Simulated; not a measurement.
# SiSe2 (1T monolayer): converging the G0W0 gap

Wanted: a G0W0 gap for SiSe2 (1T monolayer) that is converged in bands and cutoff, or an estimate of the limit.

Calculated with an electronic-structure code; G0W0 on PBE, plane waves, PAW; PAW set soft_1.

### Step 1. The structure

The cell holds 3 atoms: 1 Si and 2 Se. Its edges and angles: a = 3.508 Å, b = 3.508 Å, c = 28.900 Å, α = 90.0°, β = 90.0°, γ = 120.0°. Vacuum lies along c.

The structure was relaxed with PBE. The runs that relaxed it are not among those shown. The Coulomb interaction is cut off across the vacuum.

### Step 2. 98 empty bands, screening to 27 eV

Now the one-shot GW correction: screening in the RPA, then the self-energy of the levels asked for. This step takes PAW set soft_1 files.

input.yaml reads:

```yaml
crystal:
  lattice:
    - [3.5082383166, 0.0, 0.0]
    - [-1.7541191583, 3.0382235047, 0.0]
    - [0.0, 0.0, 28.9]
  atoms:
    - { symbol: Si, position: [0.0, 0.0, 0.5] }
    - { symbol: Se, position: [0.3333333333, 0.6666666667, 0.5496987747] }
    - { symbol: Se, position: [0.6666666667, 0.3333333333, 0.4503012253] }
  periodic: [true, true, false]
kpoints:
  mp_grid: { grid: [6, 6, 1] }
hamiltonian:
  xc: pbe
  pseudopotentials: { kind: paw, paw: { folder: soft_1 } }
scf:
  occupations: { method: fixed }
gw:
  n_empty_bands: 98
  ecut_chi: 27.0
  qp_bands: [v2, c2]
  qp_kpoints: band_edges
  screening: { model: contour_deformation }
```

Command:

```bash
> dft run input.yaml --threads 4 --pin off --max-ram 17510MiB --backend cpu --events-out ev --progress --plain --runs-dir out
```

Numbers of over 12 decimals in the logs are rounded to 6 here.

What it wrote:

```text
Engine: dft, aarch64-unknown-linux-gnu
Pseudopotentials: kind: paw
Pseudopotential: Si, paw, valence charge 4, recommended cutoff 420 eV (normal), soft_1/Si.paw
Pseudopotential: Se, paw, valence charge 16, recommended cutoff 420 eV (normal), soft_1/Se.paw
Functional definition: PBE
  parameter kappa = 0.804
  parameter beta = 0.066725
  exchange = pbe_x(kappa = kappa, mu = beta*pi^2/3)
  correlation = pbe_c(beta = beta)
Crystal: 3 atoms, lattice volume = 308.040 Å³
Basis set: ecut = 420 eV, 5971 PW (Γ)
Bands: 22, of which v1, the nominal top of the filled ones, is band 18 counted from 1 (17 counted from 0)
Symmetry: 12 space group operations
Space group: P-3m1 (ITA 164), of the structure as read, at distance tolerance 6.8e-5 Å
k-points: 7 of 36
Non-local potential: Si, projectors of the file, l = 0: 2, l = 1: 2, l = 2: 1
Non-local potential: Se, projectors of the file, l = 0: 2, l = 1: 2, l = 2: 3, l = 3: 1
PAW form: soft (Blöchl's): semilocal exchange-correlation on the pseudo side does not see the compensation charge
PAW one-centre angular grid: Si, 110 points (default); XC on 64 Gauss nodes
PAW one-centre angular grid: Se, 590 points (default); XC on 64 Gauss nodes
Initial density: superposition of atomic densities (neutral atoms: chi_scale 0, normalization atom)
Initial wavefunctions: pseudopotential atomic-orbital guess
Functional: x = pbe(κ = 0.804, μ = 0.219515), c = pbe(β = 0.066725)
iter 1 solved again at ethr=1.68e-3 eV; its pass at ethr=3.10e-3 eV (dr2=6.06e-1 eV) is discarded
SCF iter   1: F=—  HF=-11575.093294 eV  |F-HF|=—  |Δ(HF+E_count)|=         —  Δρ=1.43e-2  dr2=6.04e-1  ethr=1.68e-3  ⟨swp⟩=1.9  Hψ=1056  notcnv=0  defer=11
preconditioner: auto → none  [insulator: Δε(μ)=0.671 eV  Ē_g=10.170 eV  n_scr=16 (ndim 8)  ℏωp=8.5 eV  f_vac=0.761  ε∞_Penn≈1.7]
SCF iter   2: F=—  HF=-11574.969018 eV  |F-HF|=—  |Δ(HF+E_count)|=   1.24e-1  Δρ=6.33e-3  dr2=7.88e-2  ethr=1.68e-3  ⟨swp⟩=3.0  Hψ=252  notcnv=0  defer=13
SCF iter   3: F=—  HF=-11574.966017 eV  |F-HF|=—  |Δ(HF+E_count)|=   3.00e-3  Δρ=2.07e-3  dr2=2.24e-2  ethr=2.19e-4  ⟨swp⟩=3.4  Hψ=290  notcnv=0  defer=13
SCF iter   4: F=—  HF=-11574.964828 eV  |F-HF|=—  |Δ(HF+E_count)|=   1.19e-3  Δρ=9.33e-4  dr2=1.11e-2  ethr=6.23e-5  ⟨swp⟩=5.0  Hψ=281  notcnv=0  defer=13
SCF iter   5: F=—  HF=-11574.962399 eV  |F-HF|=—  |Δ(HF+E_count)|=   2.43e-3  Δρ=2.24e-4  dr2=8.31e-5  ethr=3.09e-5  ⟨swp⟩=3.9  Hψ=273  notcnv=0  defer=13
SCF iter   6: F=—  HF=-11574.962371 eV  |F-HF|=—  |Δ(HF+E_count)|=   2.83e-5  Δρ=4.51e-5  dr2=1.14e-5  ethr=2.31e-7  ⟨swp⟩=3.1  Hψ=376  notcnv=0  defer=13
SCF iter   7: F=—  HF=-11574.962370 eV  |F-HF|=—  |Δ(HF+E_count)|=   1.19e-6  Δρ=1.49e-5  dr2=1.08e-6  ethr=3.16e-8  ⟨swp⟩=3.0  Hψ=317  notcnv=0  defer=13
SCF iter   8: F=-11574.962369 eV  HF=-11574.962369 eV  |F-HF|=4.47e-8  |Δ(HF+E_count)|=   5.92e-7  Δρ=2.73e-6  dr2=5.00e-8  ethr=2.78e-10  ⟨swp⟩=15.0  Hψ=1091  notcnv=0
SCF 1 converged in 8 iterations: F = -11574.962369 eV  dr2 = 5.00e-8
  greatest PAW one-centre occupation: 1.000 electrons in one spin orbital (limit 2), on the Se atom at site 2 (counted from 0), in its partial waves of l = 2
NSCF: frozen V_eff on 7 k-points
G₀W₀ screening: q 1/7
[... further progress lines ...]
SCF converged after 8 iterations
Free energy (F): -11574.962369 eV
Harris-Foulkes:  -11574.962369 eV  (|F-HF|=4.47e-8)
Internal energy: -11574.962369 eV  (E = F + TS)
E sigma→0 (E₀):  -11574.962369 eV
Fermi energy:    -5.658413 eV
--- Per-component energies (eV) ---
  E_band       = -1233.647856
  E_kinetic    = 264.580846
  E_local      = -66685.560397  (includes V_loc(G=0)·N_el)
  E_nonlocal   = -688.342178
  E_hartree    = 33241.441318
  E_xc         = -227.326990
  E_vxc        = -229.530269  (∫ρ·V_xc dr)
  E_paw        = -4771.320444  (= ΣΔE_a)
  E_vpaw       = -377.660954  (= ΣTr[D̂ρ^β])
  E_aug_tail   = -0.000731  (compensation charges beyond the density's cutoff)
  E_ewald      = 27291.566207
  E_smearing   = -0.000000  (= −TS)
  E_closure    = 0.000000  (closes the sum)
  Σ components = -11574.962369   (vs F -11574.962369, Δ=0.00e0)
--- Band table (eV; the first three rows and the last of 7) ---
  k-point 0: bands = [... 14 lower, -6.1650, -6.1650, -5.9701, -5.9701, -3.4215, -2.1631, -1.3239, -1.3239]
  k-point 1: bands = [... 14 lower, -7.2894, -7.2476, -6.9132, -5.6584, -2.9505, -1.5428 (-1.5428°), -0.6947, -0.3417]
  k-point 2: bands = [... 14 lower, -8.6443, -8.2060, -6.6957, -6.0335, -4.4747, -1.1787, -0.7064, 0.1491]
  k-point 6: bands = [... 14 lower, -10.3675, -9.9419, -6.8620, -6.8620, -3.6134, -0.1435, -0.1435, 0.8923]
  ° read free of the cell's end (the report's vacuum.weakly_bound_levels)
--- G₀W₀: contour deformation, 7 samples at zero and on the imaginary axis and 2 off it, 36 q-points, 98 empty bands' worth ---
  eigenvalues of the whole cell's RPA ε∞ on this k-mesh (on a slab, of 1 + 4πα/V) = 1.1690, 3.4471, 3.4471; static W/v taken at q = 0 is 0.498194
  bands read: the sum over 116 bands ends inside a degenerate multiplet in 1 slot, whose members it reads at an even weight; the widest, k=6: bands 116 to 117 (counted from 1) at 1/2 each
  gw.qp_kpoints: band_edges: 5 of 7 stored k-points solved, in 1 pass; an edge of the gap read off the rows below is read off those points alone
    valence top: of the k-points left out ik 4 came nearest to being solved in a further pass, in band 18 (counted from 1, as in the quasiparticle table): it holds the edge there only if its correction is more favourable than any solved in that band by at least 0.676 eV; those differ by 0.224 eV
    conduction bottom: of the k-points left out ik 5 came nearest to being solved in a further pass, in band 19 (counted from 1, as in the quasiparticle table): it holds the edge there only if its correction is more favourable than any solved in that band by at least 1.407 eV; those differ by 0.208 eV
    ik  band        ε_KS         Σx   Σc(E_QP)       V_xc       Z   E_QP_lin       E_QP  E_QP is
     0    17     -5.9701   -17.2885     1.9486   -15.3594  0.7474    -5.9506    -5.9506  root
     0    18     -5.9701   -17.2885     1.9486   -15.3594  0.7474    -5.9506    -5.9506  root
     0    19     -3.4215   -10.2050    -2.9818   -14.2244  0.7714    -2.3493    -2.3838  root
     0    20     -2.1631    -8.8311    -3.5558   -13.4601  0.7701    -1.0433    -1.0900  root
     1    17     -6.9132   -16.5407     2.5498   -13.6998  0.7327    -7.2081    -7.2043  root
     1    18     -5.6584   -17.5543     1.9485   -15.6314  0.7517    -5.6328    -5.6327  root
     1    19     -2.9505   -10.2403    -3.1335   -14.4214  0.7504    -1.8602    -1.9029  root
     1    20     -1.5428    -7.6153    -3.2894   -11.8424  0.7772    -0.5763    -0.6051  root
     2    17     -6.6957   -16.9043     2.4556   -14.2264  0.7244    -6.9181    -6.9179  root
     2    18     -6.0335   -17.3592     2.0613   -15.2663  0.7445    -6.0651    -6.0651  root
     2    19     -4.4747    -9.5894    -2.7869   -13.2765  0.7615    -3.5471    -3.5744  root
     2    20     -1.1787    -7.4015    -3.5468   -11.8825  0.7689    -0.2142    -0.2445  root
     3    17     -6.8098   -16.7358     2.4156   -14.1006  0.7209    -7.0283    -7.0293  root
     3    18     -6.2547   -17.2961     2.1384   -15.1002  0.7437    -6.3126    -6.3120  root
     3    19     -5.1682    -9.5436    -2.5787   -12.9615  0.7646    -4.3094    -4.3290  root
     3    20     -1.4293    -7.6929    -3.5807   -12.2168  0.7721    -0.4512    -0.4861  root
     6    17     -6.8620   -16.9054     2.4232   -14.2834  0.7241    -7.0600    -7.0608  root
     6    18     -6.8620   -16.9054     2.4232   -14.2834  0.7241    -7.0600    -7.0608  root
     6    19     -3.6134    -9.7433    -2.9444   -13.6281  0.7528    -2.6382    -2.6730  root
     6    20     -0.1435    -7.4820    -3.7487   -12.1900  0.7502     0.8584     0.8159  root
```

Wall time 17 s (4 threads of Arm Neoverse V1, shared host); peak memory 0.7 GiB; 64 s of CPU time.

In the SCF lines HF is the Harris–Foulkes energy and dr2 the Hartree energy of the density residual, in eV; the loop may stop once dr2 is under the threshold and the program's other checks hold. Hψ counts applications of the Hamiltonian.

This step gave:

* bands summed: 116
* plane waves in the screening matrix: 115
* q-points in the mesh: 36
* G0W0 gap on the mesh: 1.304 eV
* k of the valence top: 0, 0.1667, 0
* k of the conduction bottom: 0, -0.5, 0
* starting gap on the mesh: 0.4902 eV
* Z at the valence top: 0.7517
* Z at the conduction bottom: 0.7646
* least direct G0W0 gap on the computed points: 1.983 eV

The gap on the mesh goes from 0.49 eV to 1.30 eV, a correction of +0.81 eV. Between the two edge states, bare exchange in place of the xc potential would open the gap by 5.34 eV, and correlation takes back 4.53 eV.

### Step 3. 277 empty bands, screening to 54 eV

Another rung: the empty bands reach about as high as the screening cutoff, so the two stay in balance.

input.yaml, as its differences from that of step 2:

```diff
@@ -18,4 +18,4 @@
 gw:
-  n_empty_bands: 98
-  ecut_chi: 27.0
+  n_empty_bands: 277
+  ecut_chi: 54.0
   qp_bands: [v2, c2]
```

What it wrote:

```text
[...]
Crystal: 3 atoms, lattice volume = 308.040 Å³
Basis set: ecut = 420 eV, 5971 PW (Γ)
Bands: 22, of which v1, the nominal top of the filled ones, is band 18 counted from 1 (17 counted from 0)
Symmetry: 12 space group operations
[...]
k-points: 7 of 36
[...]
SCF iter   8: F=-11574.962369 eV  HF=-11574.962369 eV  |F-HF|=4.47e-8  |Δ(HF+E_count)|=   5.92e-7  Δρ=2.73e-6  dr2=5.00e-8  ethr=2.78e-10  ⟨swp⟩=15.0  Hψ=1091  notcnv=0
SCF 1 converged in 8 iterations: F = -11574.962369 eV  dr2 = 5.00e-8
[...]
NSCF: frozen V_eff on 7 k-points
G₀W₀ screening: q 1/7
[... further progress lines ...]
SCF converged after 8 iterations
Free energy (F): -11574.962369 eV
[...]
Internal energy: -11574.962369 eV  (E = F + TS)
E sigma→0 (E₀):  -11574.962369 eV
Fermi energy:    -5.658413 eV
[...]
--- Band table (eV; the first three rows and the last of 7) ---
  k-point 0: bands = [... 14 lower, -6.1650, -6.1650, -5.9701, -5.9701, -3.4215, -2.1631, -1.3239, -1.3239]
  k-point 1: bands = [... 14 lower, -7.2894, -7.2476, -6.9132, -5.6584, -2.9505, -1.5428 (-1.5428°), -0.6947, -0.3417]
  k-point 2: bands = [... 14 lower, -8.6443, -8.2060, -6.6957, -6.0335, -4.4747, -1.1787, -0.7064, 0.1491]
  k-point 6: bands = [... 14 lower, -10.3675, -9.9419, -6.8620, -6.8620, -3.6134, -0.1435, -0.1435, 0.8923]
  ° read free of the cell's end (the report's vacuum.weakly_bound_levels)
[...]
0    17     -5.9701   -17.2885     1.6097   -15.3594  0.7388    -6.2927    -6.2894  root
     0    18     -5.9701   -17.2885     1.6097   -15.3594  0.7388    -6.2927    -6.2894  root
     0    19     -3.4215   -10.2050    -3.2458   -14.2244  0.7633    -2.6317    -2.6478  root
     0    20     -2.1631    -8.8311    -3.8613   -13.4601  0.7618    -1.3767    -1.3954  root
     1    17     -6.9132   -16.5407     2.2845   -13.6998  0.7246    -7.4816    -7.4696  root
     1    18     -5.6584   -17.5543     1.6043   -15.6314  0.7430    -5.9797    -5.9769  root
     1    19     -2.9505   -10.2403    -3.4337   -14.4214  0.7418    -2.1849    -2.2030  root
     1    20     -1.5428    -7.6153    -3.5521   -11.8424  0.7701    -0.8564    -0.8679  root
[...]
6    17     -6.8620   -16.9054     2.1491   -14.2834  0.7182    -7.3418    -7.3349  root
     6    18     -6.8620   -16.9054     2.1491   -14.2834  0.7182    -7.3418    -7.3349  root
     6    19     -3.6134    -9.7433    -3.1969   -13.6281  0.7442    -2.9094    -2.9255  root
     6    20     -0.1435    -7.4820    -4.0353   -12.1900  0.7451     0.5481     0.5292  root
```

Wall time 61 s (4 threads); peak memory 1.6 GiB; 3.8 min of CPU time.

This step gave:

```yaml
bands_summed: 295
plane_waves_in_the_screening_matrix: 275
q_points_in_the_mesh: 36
g0w0_gap_on_the_mesh: 1.411 eV
k_of_the_valence_top: 0, 0.1667, 0
k_of_the_conduction_bottom: 0, -0.5, 0
starting_gap_on_the_mesh: 0.4902 eV
z_at_the_valence_top: 0.7430
z_at_the_conduction_bottom: 0.7557
least_direct_g0w0_gap_on_the_computed_points: 2.063 eV
```

Against the run with 6×6×1 mesh, 98 empty bands, screening to 27 eV, PAW set soft_1 files, the gap moves by +0.11 eV.

### Step 4. 597 empty bands, screening to 90 eV

input.yaml, as its differences from that of step 3:

```diff
@@ -17,5 +17,6 @@
   occupations: { method: fixed }
+  convergence: { dr2_threshold: 1.0e-10 }
 gw:
-  n_empty_bands: 277
-  ecut_chi: 54.0
+  n_empty_bands: 597
+  ecut_chi: 90.0
   qp_bands: [v2, c2]
```

What it wrote:

```text
[...]
Crystal: 3 atoms, lattice volume = 308.040 Å³
Basis set: ecut = 420 eV, 5971 PW (Γ)
Bands: 22, of which v1, the nominal top of the filled ones, is band 18 counted from 1 (17 counted from 0)
Symmetry: 12 space group operations
[...]
k-points: 7 of 36
[...]
1    20     -1.5428    -7.6150    -3.7094   -11.8420  0.7674    -1.0198    -1.0251  root
[...]
6    17     -6.8620   -16.9054     1.9197   -14.2834  0.7148    -7.5793    -7.5642  root
     6    18     -6.8620   -16.9054     1.9197   -14.2834  0.7148    -7.5793    -7.5642  root
     6    19     -3.6133    -9.7433    -3.3818   -13.6281  0.7411    -3.1024    -3.1104  root
     6    20     -0.1435    -7.4819    -4.1991   -12.1899  0.7434     0.3747     0.3653  root
[key lines of the parts left out:]
SCF converged after 10 iterations
Free energy (F): -11574.962369 eV
Fermi energy:    -5.658350 eV
```

It took 4.6 min on 4 threads; peak memory 3.7 GiB.

Numbers from this step:

- bands summed: 615
- plane waves in the screening matrix: 615
- G0W0 gap on the mesh: 1.526 eV
- k of the valence top: 0, 0.1667, 0
- k of the conduction bottom: 0, -0.5, 0
- starting gap on the mesh: 0.4903 eV
- least direct G0W0 gap on the computed points: 2.153 eV

Against the run with 6×6×1 mesh, 277 empty bands, screening to 54 eV, PAW set soft_1 files, the gap moves by +0.11 eV.

### Step 5. 1097 empty bands, screening to 135 eV

input.yaml, as its differences from that of step 4:

```diff
@@ -17,6 +17,5 @@
   occupations: { method: fixed }
-  convergence: { dr2_threshold: 1.0e-10 }
 gw:
-  n_empty_bands: 597
-  ecut_chi: 90.0
+  n_empty_bands: 1097
+  ecut_chi: 135.0
   qp_bands: [v2, c2]
```

What it wrote:

```text
[...]
Crystal: 3 atoms, lattice volume = 308.040 Å³
Basis set: ecut = 420 eV, 5971 PW (Γ)
Bands: 22, of which v1, the nominal top of the filled ones, is band 18 counted from 1 (17 counted from 0)
Symmetry: 12 space group operations
[...]
k-points: 7 of 36
[...]
1    20     -1.5428    -7.6153    -3.8184   -11.8424  0.7667    -1.1307    -1.1341  root
[...]
6    17     -6.8620   -16.9054     1.7833   -14.2834  0.7143    -7.7282    -7.7007  root
     6    18     -6.8620   -16.9054     1.7833   -14.2834  0.7143    -7.7282    -7.7007  root
     6    19     -3.6134    -9.7433    -3.5022   -13.6281  0.7405    -3.2264    -3.2308  root
     6    20     -0.1435    -7.4820    -4.3014   -12.1900  0.7432     0.2688     0.2631  root
[key lines of the parts left out:]
SCF converged after 8 iterations
Free energy (F): -11574.962369 eV
Fermi energy:    -5.658413 eV
```

Elapsed: 17 min, on 4 threads; peak memory 8.5 GiB; 67 min of CPU time.

Numbers from this step:

- bands summed: 1115
- plane waves in the screening matrix: 1105
- G0W0 gap on the mesh: 1.594 eV
- k of the valence top: 0, 0.1667, 0
- k of the conduction bottom: 0, -0.5, 0
- starting gap on the mesh: 0.4902 eV
- least direct G0W0 gap on the computed points: 2.205 eV

Against the run with 6×6×1 mesh, 597 empty bands, screening to 90 eV, PAW set soft_1 files, the gap moves by +0.07 eV.

(Continued in part 2 of 2.)

[Paths, hosts, dates, memory and timing lines, banners, echoed tables and standing remarks are left out of the program output.]

[Logs are printed without paths, hosts, clocks, repeated set-up lines and the standing remarks that a program may print on its own settings, such as how far it seeks lower states.]

[Runs of the session that timed out or met a known fault of the program may be left out.]

[Cells called generated may have been cut or substituted from an entry of the Crystallography Open Database or the Materials Project.]

[Hosts, paths, dates, database ids (printed as entryN), source tags and the programs' standing remarks are cut or masked in the printed files.]
